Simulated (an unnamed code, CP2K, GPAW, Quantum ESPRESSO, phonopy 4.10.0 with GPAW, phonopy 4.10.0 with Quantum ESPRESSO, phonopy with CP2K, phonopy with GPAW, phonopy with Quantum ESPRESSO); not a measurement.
# LiSc (Pm-3m): zone-centre modes from displaced atoms, part 2 of 3

Wanted: relaxed cell and Γ modes of LiSc (Pm-3m), from more than one program.

unnamed code; DFT LDA, scalar-relativistic, plane waves, PAW (first level; the others are named where they enter).

So far, highest optical zone-centre mode (no LO-TO term) (cm⁻¹): step 6 (linear response in the unnamed code) 372.

The structure was built from a prototype and need not be the compound's stable phase.

## Step 7: Forces on displaced atoms, Quantum ESPRESSO LDA

At the zone centre all cells move alike, so single atoms of the unit cell are moved, by 0.02 Å along the few directions that symmetry leaves unlike. Plane waves with PseudoDojo NC potentials: the basis doesn't move with the atoms and converges with the cutoff.

This step: DFT LDA, scalar-relativistic, plane waves, PseudoDojo norm-conserving pseudopotentials (Quantum ESPRESSO 7.5).

The input, forces.py:

```python
import os
import numpy as np
from ase.io import read, write
from ase.calculators.espresso import Espresso, EspressoProfile
from glob import glob

def calculator(label):
    return Espresso(profile=EspressoProfile(command='mpirun -n 2 pw.x -nk 2', pseudo_dir=os.path.abspath('pseudo')), directory=label,
                    pseudopotentials={'Li': 'Li.upf', 'Sc': 'Sc.upf'}, kpts=(12, 12, 12),
                    input_data=dict(ecutwfc=70.0, ecutrho=280.0, occupations='smearing', smearing='fd', degauss=0.00735, conv_thr=1e-10,
                                    mixing_beta=0.7, electron_maxstep=200, tprnfor=True, tstress=False))

forces = []
for name in sorted(glob('POSCAR-*')):
    atoms = read(name, format='vasp')
    atoms.calc = calculator(name.replace('POSCAR', 'disp'))
    forces.append(atoms.get_forces())
    print(name, 'energy', round(atoms.get_potential_energy(), 6), 'eV  largest force', round(float(abs(forces[-1]).max()), 5), 'eV/A', flush=True)
np.save('forces.npy', np.array(forces))
```

The input, POSCAR:

```
Li Sc
 1.0000000000000000
     3.3947648905136738   -0.0000000000000000   -0.0000000000000000
    -0.0000000000000000    3.3947648905136738    0.0000000000000000
    -0.0000000000000000    0.0000000000000000    3.3947648905136738
 Li  Sc 
   1   1
Direct
 -0.0000000000000000 -0.0000000000000000  0.0000000000000000
  0.5000000000000000  0.5000000000000000  0.5000000000000000
```

The input, displace.py:

```python
import phonopy
from phonopy.interface.calculator import read_crystal_structure, write_supercells_with_displacements

cell, info = read_crystal_structure('POSCAR', interface_mode='vasp')
ph = phonopy.Phonopy(cell, supercell_matrix=[1, 1, 1], primitive_matrix='P')
ph.generate_displacements(distance=0.02)
write_supercells_with_displacements('vasp', ph.supercell, ph.supercells_with_displacements)
ph.save('phonopy_disp.yaml')
print(len(ph.supercells_with_displacements), 'displaced supercells of', len(ph.supercell), 'atoms')
```

Run with:

```sh
python displace.py
python forces.py
```

What it wrote:

```text
POSCAR-001 energy -1509.24392 eV  largest force 0.06114 eV/A
POSCAR-002 energy -1509.243919 eV  largest force 0.06115 eV/A
```

The largest force component is 0.061 eV/Å.

## Step 8: Force constants by phonopy, Quantum ESPRESSO LDA

Forces over shifts give the constants, symmetry fills in the rest, and the drift of the forces is removed so that the acoustic modes vanish at Γ.

The input, phonons.py:

```python
import numpy as np
import phonopy

ph = phonopy.load('phonopy_disp.yaml', produce_fc=False, is_nac=False)
f = np.load('forces.npy')
ph.forces = f - f.mean(axis=1, keepdims=True)
ph.produce_force_constants()
ph.symmetrize_force_constants()
ph.run_qpoints([[0, 0, 0]])
print('THz', np.round(ph.qpoints.frequencies[0], 3))
ph.set_irreps([0, 0, 0], degeneracy_tolerance=0.05)
ph.show_irreps()
```

Run with:

```sh
python phonons.py
```

What it wrote:

```text
THz [-0.    -0.     0.    11.147 11.147 11.147]

-------------------------------
  Irreducible representations
-------------------------------
q-point: [0. 0. 0.]
Point group: m-3m
Point group at q-point: m-3m

Original rotation matrices:

     1         2         3         4         5         6
 --------  --------  --------  --------  --------  --------
  1  0  0  -1  0  0   0 -1  0   0  1  0  -1  0  0   1  0  0
  0  1  0   0 -1  0   1  0  0  -1  0  0   0 -1  0   0  1  0
  0  0  1   0  0 -1   0  0  1   0  0 -1   0  0  1   0  0 -1

     7         8         9        10        11        12
 --------  --------  --------  --------  --------  --------
  0  1  0   0 -1  0   1  0  0  -1  0  0   0 -1  0   0  1  0
 -1  0  0   1  0  0   0 -1  0   0  1  0  -1  0  0   1  0  0
  0  0  1   0  0 -1   0  0 -1   0  0  1   0  0 -1   0  0  1

    13        14        15        16        17        18
 --------  --------  --------  --------  --------  --------
 -1  0  0   1  0  0   0  1  0   0 -1  0   0  0  1   0  0 -1
  0  1  0   0 -1  0   1  0  0  -1  0  0   1  0  0  -1  0  0
  0  0 -1   0  0  1   0  0 -1   0  0  1   0  1  0   0 -1  0

    19        20        21        22        23        24
 --------  --------  --------  --------  --------  --------
  0  0  1   0  0 -1   0  0  1   0  0 -1   0  0  1   0  0 -1
  0 -1  0   0  1  0  -1  0  0   1  0  0   0  1  0   0 -1  0
  1  0  0  -1  0  0   0 -1  0   0  1  0  -1  0  0   1  0  0

    25        26        27        28        29        30
 --------  --------  --------  --------  --------  --------
  0  0 -1   0  0  1   0  0 -1   0  0  1   0  0 -1   0  0  1
  1  0  0  -1  0  0   0 -1  0   0  1  0  -1  0  0   1  0  0
  0 -1  0   0  1  0  -1  0  0   1  0  0   0  1  0   0 -1  0

    31        32        33        34        35        36
 --------  --------  --------  --------  --------  --------
  0  0 -1   0  0  1   0  1  0   0 -1  0   1  0  0  -1  0  0
[...]
37        38        39        40        41        42
 --------  --------  --------  --------  --------  --------
[...]
43        44        45        46        47        48
 --------  --------  --------  --------  --------  --------
[...]
Transformation matrix:

 1.000  0.000  0.000
 0.000  1.000  0.000
 0.000  0.000  1.000

Rotation matrices after transformation matrix:

     E         i        C4        S4       C4^2       sgh
 --------  --------  --------  --------  --------  --------
[...]
C4        S4       C4^2       sgh       C2        sgd
 --------  --------  --------  --------  --------  --------
[...]
C4^2       sgh       C2        sgd       C3        S6
 --------  --------  --------  --------  --------  --------
[...]
C2        sgd       C3        S6        C4        S4
 --------  --------  --------  --------  --------  --------
[...]
C3        S6        C2        sgd       C3        S6
 --------  --------  --------  --------  --------  --------
[...]
C4        S4        C3        S6        C4        S4
 --------  --------  --------  --------  --------  --------
[...]
0  1  0   0 -1  0   0  0  1   0  0 -1   0  0  1   0  0 -1
  1  0  0  -1  0  0   1  0  0  -1  0  0   0 -1  0   0  1  0

    C3        S6        C2        sgd       C3        S6
 --------  --------  --------  --------  --------  --------
  0 -1  0   0  1  0  -1  0  0   1  0  0   0 -1  0   0  1  0
  0  0  1   0  0 -1   0  0  1   0  0 -1   0  0 -1   0  0  1
 -1  0  0   1  0  0   0  1  0   0 -1  0   1  0  0  -1  0  0

    C2        sgd       C3        S6        C4        S4
 --------  --------  --------  --------  --------  --------
 -1  0  0   1  0  0   0  1  0   0 -1  0   1  0  0  -1  0  0
  0  0 -1   0  0  1   0  0 -1   0  0  1   0  0 -1   0  0  1
  0 -1  0   0  1  0  -1  0  0   1  0  0   0  1  0   0 -1  0

Character table:

  1 (  -0.000): T1u
    ( 3,   0.0) ( 3, 180.0) ( 1,   0.0) ( 1, 180.0) ( 1, 180.0) ( 1,   0.0)
    ( 1,   0.0) ( 1, 180.0) ( 1, 180.0) ( 1,   0.0) ( 1, 180.0) ( 1,   0.0)
    ( 1, 180.0) ( 1,   0.0) ( 1, 180.0) ( 1,   0.0) ( 0,   0.0) ( 0,   0.0)
    ( 1, 180.0) ( 1,   0.0) ( 0,   0.0) ( 0,   0.0) ( 1,   0.0) ( 1, 180.0)
    ( 0,   0.0) ( 0,   0.0) ( 1, 180.0) ( 1,   0.0) ( 0,   0.0) ( 0,   0.0)
    ( 1,   0.0) ( 1, 180.0) ( 0,   0.0) ( 0,   0.0) ( 1,   0.0) ( 1, 180.0)
    ( 0,   0.0) ( 0,   0.0) ( 1, 180.0) ( 1,   0.0) ( 0,   0.0) ( 0,   0.0)
    ( 1, 180.0) ( 1,   0.0) ( 0,   0.0) ( 0,   0.0) ( 1,   0.0) ( 1, 180.0)

  4 (  11.147): T1u
    ( 3,   0.0) ( 3, 180.0) ( 1,   0.0) ( 1, 180.0) ( 1, 180.0) ( 1,   0.0)
    ( 1,   0.0) ( 1, 180.0) ( 1, 180.0) ( 1,   0.0) ( 1, 180.0) ( 1,   0.0)
    ( 1, 180.0) ( 1,   0.0) ( 1, 180.0) ( 1,   0.0) ( 0,   0.0) ( 0,   0.0)
    ( 1, 180.0) ( 1,   0.0) ( 0,   0.0) ( 0,   0.0) ( 1,   0.0) ( 1, 180.0)
    ( 0,   0.0) ( 0,   0.0) ( 1, 180.0) ( 1,   0.0) ( 0,   0.0) ( 0,   0.0)
    ( 1,   0.0) ( 1, 180.0) ( 0,   0.0) ( 0,   0.0) ( 1,   0.0) ( 1, 180.0)
    ( 0,   0.0) ( 0,   0.0) ( 1, 180.0) ( 1,   0.0) ( 0,   0.0) ( 0,   0.0)
    ( 1, 180.0) ( 1,   0.0) ( 0,   0.0) ( 0,   0.0) ( 1,   0.0) ( 1, 180.0)
```

Numbers from this step:

```yaml
highest_optical_zone_centre_mode_no_lo_to_term: 371.8 cm⁻¹
lowest_optical_zone_centre_mode: 371.8 cm⁻¹
```

No LO-TO term; unit eigenvectors of the mass-weighted matrix. Modes at Γ, with each element's share of the kinetic energy:

```csv
mode,frequency (cm⁻¹),symmetry,Li %,Sc %
1,0.0,T1u,13,87
2,0.0,T1u,13,87
3,0.0,T1u,13,87
4,371.8,T1u,87,13
5,371.8,T1u,87,13
6,371.8,T1u,87,13
```

The highest optical mode goes from 371.6 cm⁻¹ in the first level to 371.8 cm⁻¹ in the same cell.

## Step 9: The two compared: unnamed-code LDA and Quantum ESPRESSO LDA PseudoDojo 70

Modes are matched by rank at each shared wavevector, so modes of unlike symmetry can be paired where their order differs.

Worked out from the results:

```
root-mean-square difference : 0.27 cm⁻¹
largest difference          : 0.27 cm⁻¹
```

Mode numbers are those of the first run; the acoustic modes at Γ are left out. Frequencies side by side, by row:

```csv
q (reciprocal lattice),mode,unnamed-code LDA (cm⁻¹),Quantum ESPRESSO LDA PseudoDojo 70 (cm⁻¹)
0 0 0,4,371.6,371.8
0 0 0,5,371.6,371.8
0 0 0,6,371.6,371.8
```

The largest difference on the solved modes is 0.27 cm⁻¹, 0.073 % of the first level's highest frequency.

## Step 10: Displaced cells, GPAW LDA

Plane waves don't move with the atoms and converge with the cutoff; the PAW setups add fixed atomic parts.

This step: DFT LDA, scalar-relativistic, plane waves, GPAW PAW setups (GPAW 26.7.0).

The input, forces.py:

```python
import os
import numpy as np
from ase.io import read, write
from gpaw import GPAW, PW, FermiDirac
from glob import glob
from ase.parallel import parprint, world

def calculator(label):
    return GPAW(mode=PW(400), xc='LDA', kpts={'size': (12, 12, 12), 'gamma': True}, occupations=FermiDirac(0.1),
                convergence={'forces': 1e-4, 'density': 1e-7}, maxiter=200, txt=label + '.txt')

forces = []
for name in sorted(glob('POSCAR-*')):
    atoms = read(name, format='vasp')
    atoms.calc = calculator(name.replace('POSCAR', 'disp'))
    forces.append(atoms.get_forces())
    parprint(name, 'energy', round(atoms.get_potential_energy(), 6), 'eV  largest force', round(float(abs(forces[-1]).max()), 5), 'eV/A', flush=True)
if world.rank == 0:
    np.save('forces.npy', np.array(forces))
```

POSCAR is that of step 7.

displace.py is that of step 7.

Run with:

```sh
python displace.py
mpirun -n 2 gpaw python forces.py
```

What it wrote:

```text
POSCAR-001 energy -6.747408 eV  largest force 0.06155 eV/A
POSCAR-002 energy -6.747408 eV  largest force 0.06155 eV/A
```

The largest force component is 0.062 eV/Å.

## Step 11: Force constants by phonopy, GPAW LDA

phonons.py is that of step 8.

Run with:

```sh
python phonons.py
```

What it wrote:

```text
THz [-0.     0.     0.    11.185 11.185 11.185]

-------------------------------
  Irreducible representations
-------------------------------
q-point: [0. 0. 0.]
Point group: m-3m
Point group at q-point: m-3m

Original rotation matrices:

     1         2         3         4         5         6
 --------  --------  --------  --------  --------  --------
  1  0  0  -1  0  0   0 -1  0   0  1  0  -1  0  0   1  0  0
  0  1  0   0 -1  0   1  0  0  -1  0  0   0 -1  0   0  1  0
  0  0  1   0  0 -1   0  0  1   0  0 -1   0  0  1   0  0 -1

     7         8         9        10        11        12
 --------  --------  --------  --------  --------  --------
  0  1  0   0 -1  0   1  0  0  -1  0  0   0 -1  0   0  1  0
 -1  0  0   1  0  0   0 -1  0   0  1  0  -1  0  0   1  0  0
  0  0  1   0  0 -1   0  0 -1   0  0  1   0  0 -1   0  0  1

    13        14        15        16        17        18
 --------  --------  --------  --------  --------  --------
 -1  0  0   1  0  0   0  1  0   0 -1  0   0  0  1   0  0 -1
  0  1  0   0 -1  0   1  0  0  -1  0  0   1  0  0  -1  0  0
  0  0 -1   0  0  1   0  0 -1   0  0  1   0  1  0   0 -1  0

    19        20        21        22        23        24
 --------  --------  --------  --------  --------  --------
  0  0  1   0  0 -1   0  0  1   0  0 -1   0  0  1   0  0 -1
  0 -1  0   0  1  0  -1  0  0   1  0  0   0  1  0   0 -1  0
  1  0  0  -1  0  0   0 -1  0   0  1  0  -1  0  0   1  0  0

    25        26        27        28        29        30
 --------  --------  --------  --------  --------  --------
  0  0 -1   0  0  1   0  0 -1   0  0  1   0  0 -1   0  0  1
  1  0  0  -1  0  0   0 -1  0   0  1  0  -1  0  0   1  0  0
  0 -1  0   0  1  0  -1  0  0   1  0  0   0  1  0   0 -1  0

    31        32        33        34        35        36
 --------  --------  --------  --------  --------  --------
  0  0 -1   0  0  1   0  1  0   0 -1  0   1  0  0  -1  0  0
[...]
37        38        39        40        41        42
 --------  --------  --------  --------  --------  --------
[...]
43        44        45        46        47        48
 --------  --------  --------  --------  --------  --------
[...]
Transformation matrix:

 1.000  0.000  0.000
 0.000  1.000  0.000
 0.000  0.000  1.000

Rotation matrices after transformation matrix:

     E         i        C4        S4       C4^2       sgh
 --------  --------  --------  --------  --------  --------
[...]
C4        S4       C4^2       sgh       C2        sgd
 --------  --------  --------  --------  --------  --------
[...]
C4^2       sgh       C2        sgd       C3        S6
 --------  --------  --------  --------  --------  --------
[...]
C2        sgd       C3        S6        C4        S4
 --------  --------  --------  --------  --------  --------
[...]
C3        S6        C2        sgd       C3        S6
 --------  --------  --------  --------  --------  --------
[...]
C4        S4        C3        S6        C4        S4
 --------  --------  --------  --------  --------  --------
[...]
0  1  0   0 -1  0   0  0  1   0  0 -1   0  0  1   0  0 -1
  1  0  0  -1  0  0   1  0  0  -1  0  0   0 -1  0   0  1  0

    C3        S6        C2        sgd       C3        S6
 --------  --------  --------  --------  --------  --------
  0 -1  0   0  1  0  -1  0  0   1  0  0   0 -1  0   0  1  0
  0  0  1   0  0 -1   0  0  1   0  0 -1   0  0 -1   0  0  1
 -1  0  0   1  0  0   0  1  0   0 -1  0   1  0  0  -1  0  0

    C2        sgd       C3        S6        C4        S4
 --------  --------  --------  --------  --------  --------
 -1  0  0   1  0  0   0  1  0   0 -1  0   1  0  0  -1  0  0
  0  0 -1   0  0  1   0  0 -1   0  0  1   0  0 -1   0  0  1
  0 -1  0   0  1  0  -1  0  0   1  0  0   0  1  0   0 -1  0

Character table:

  1 (  -0.000): T1u
    ( 3,   0.0) ( 3, 180.0) ( 1,   0.0) ( 1, 180.0) ( 1, 180.0) ( 1,   0.0)
    ( 1,   0.0) ( 1, 180.0) ( 1, 180.0) ( 1,   0.0) ( 1, 180.0) ( 1,   0.0)
    ( 1, 180.0) ( 1,   0.0) ( 1, 180.0) ( 1,   0.0) ( 0,   0.0) ( 0,   0.0)
    ( 1, 180.0) ( 1,   0.0) ( 0,   0.0) ( 0,   0.0) ( 1,   0.0) ( 1, 180.0)
    ( 0,   0.0) ( 0,   0.0) ( 1, 180.0) ( 1,   0.0) ( 0,   0.0) ( 0,   0.0)
    ( 1,   0.0) ( 1, 180.0) ( 0,   0.0) ( 0,   0.0) ( 1,   0.0) ( 1, 180.0)
    ( 0,   0.0) ( 0,   0.0) ( 1, 180.0) ( 1,   0.0) ( 0,   0.0) ( 0,   0.0)
    ( 1, 180.0) ( 1,   0.0) ( 0,   0.0) ( 0,   0.0) ( 1,   0.0) ( 1, 180.0)

  4 (  11.185): T1u
    ( 3,   0.0) ( 3, 180.0) ( 1,   0.0) ( 1, 180.0) ( 1, 180.0) ( 1,   0.0)
    ( 1,   0.0) ( 1, 180.0) ( 1, 180.0) ( 1,   0.0) ( 1, 180.0) ( 1,   0.0)
    ( 1, 180.0) ( 1,   0.0) ( 1, 180.0) ( 1,   0.0) ( 0,   0.0) ( 0,   0.0)
    ( 1, 180.0) ( 1,   0.0) ( 0,   0.0) ( 0,   0.0) ( 1,   0.0) ( 1, 180.0)
    ( 0,   0.0) ( 0,   0.0) ( 1, 180.0) ( 1,   0.0) ( 0,   0.0) ( 0,   0.0)
    ( 1,   0.0) ( 1, 180.0) ( 0,   0.0) ( 0,   0.0) ( 1,   0.0) ( 1, 180.0)
    ( 0,   0.0) ( 0,   0.0) ( 1, 180.0) ( 1,   0.0) ( 0,   0.0) ( 0,   0.0)
    ( 1, 180.0) ( 1,   0.0) ( 0,   0.0) ( 0,   0.0) ( 1,   0.0) ( 1, 180.0)
```

Worked out from the results:

```yaml
highest_optical_zone_centre_mode_no_lo_to_term: 373.1 cm⁻¹
lowest_optical_zone_centre_mode: 373.1 cm⁻¹
```

No LO-TO term; unit eigenvectors of the mass-weighted matrix. The modes at Γ (shares of kinetic energy by element, %):

```csv
mode,frequency (cm⁻¹),symmetry,Li %,Sc %
1,0.0,T1u,13,87
2,0.0,T1u,13,87
3,0.0,T1u,13,87
4,373.1,T1u,87,13
5,373.1,T1u,87,13
6,373.1,T1u,87,13
```

The highest optical mode goes from 371.6 cm⁻¹ in the first level to 373.1 cm⁻¹ in the same cell.

## Step 12: Side by side: unnamed-code LDA and GPAW LDA 400

Modes are paired by rank here, not by symmetry.

Worked out from the results:

| Item | Value |
| --- | --- |
| root-mean-square difference | 1.51 cm⁻¹ |
| largest difference | 1.51 cm⁻¹ |

Mode numbers are those of the first run; the acoustic modes at Γ are left out. Frequencies side by side, by row:

```csv
q (reciprocal lattice),mode,unnamed-code LDA (cm⁻¹),GPAW LDA 400 (cm⁻¹)
0 0 0,4,371.6,373.1
0 0 0,5,371.6,373.1
0 0 0,6,371.6,373.1
```

The largest difference on the solved modes is 1.51 cm⁻¹, 0.41 % of the first level's highest frequency.

(Continued in part 3 of 3.)

[Host names and launcher messages were left out of these logs when they were recorded.]

[Logs are printed without paths, hosts, clocks, repeated set-up lines and the standing remarks that a program may print on its own settings, such as how far it seeks lower states.]

[Hosts, paths, dates, database ids (printed as entryN), source tags and the programs' standing remarks are cut or masked in the printed files.]
